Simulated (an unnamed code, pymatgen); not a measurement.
## From a powder pattern to the unit cell

The list is the powder pattern of one crystalline phase, taken with neutrons of λ = 1.494 Å. It contains Os and Cu. Its calculated density is 19.55 g/cm³.

Calculated pattern (pymatgen): kinematic powder neutron diffraction, constant wavelength, bound coherent scattering lengths of natural elements, Lorentz factor 1/(sin² θ cos θ), nuclear scattering alone, no thermal factor. Listed are lines of intensity 1 or more between 5° and 150°.

```
 2θ (°)      I
 22.816    1.2
 32.487    1.2
 40.069   98.2
 46.605   56.5
 52.499    1.0
 68.035   62.6
 81.992  100.0
 86.499   31.7
104.591   21.2
119.121   86.2
124.395   89.0
130.026    1.1
```

Find the lattice, the cell and the symmetry.

Take 1/d² = (2 sin θ/λ)² for each line. The values are whole multiples N of one number, 0.070111 Å⁻², so the metric is cubic with N = h² + k² + l².

```
 2θ (°)  1/d² (Å⁻²)   N  hkl  a = d√N (Å)
 22.816     0.07011   1  100       3.7767
 32.487     0.14022   2  110       3.7767
 40.069     0.21033   3  111       3.7767
 46.605     0.28044   4  200       3.7767
 52.499     0.35055   5  210       3.7767
 68.035     0.56089   8  220       3.7767
 81.992     0.77121  11  311       3.7767
 86.499     0.84133  12  222       3.7767
104.591     1.12177  16  400       3.7767
119.121     1.33211  19  331       3.7767
124.395     1.40221  20  420       3.7767
130.026     1.47232  21  421       3.7767
```

Cell: a = 3.7767 Å; volume 53.9 Å³.

In the true structure no condition holds for general hkl: the lattice is primitive. The space group sets no further condition on zones or rows. Absences alone leave P23, Pm-3, P432, P-43m and Pm-3m; intensities must choose among them.

The cell's mass is ρV/1.6605 = 634 u, which 1 × CuOs3 (634.24 u each) matches.

The pattern was computed from this structure, CuOs3, Pm-3m (no. 221):

| site | atom | x | y | z |
| --- | --- | --- | --- | --- |
| 3c | Os | 1/2 | 1/2 | 0 |
| 1a | Cu | 0 | 0 | 0 |

The structure is made up (other elements in a known structure type) and was relaxed with DFT (PBEsol) in that symmetry; it need not be stable.

Wall times of the underlying runs (CuOs3), all on 4 threads of Arm Neoverse V2, shared host:

| program | run | level | atoms | k-mesh | cutoff | wall time |
| --- | --- | --- | --- | --- | --- | --- |
| pymatgen | neutron powder pattern | – | – | – | – | 1.3 s |
| unnamed code | cell relaxation | PBEsol, spin-polarised | 4 | 8×8×8 | 420 eV | 13 s |

[Logs are printed without paths, hosts, clocks, repeated set-up lines and the standing remarks that a program may print on its own settings, such as how far it seeks lower states.]

[A formula made up here can match a known compound.]
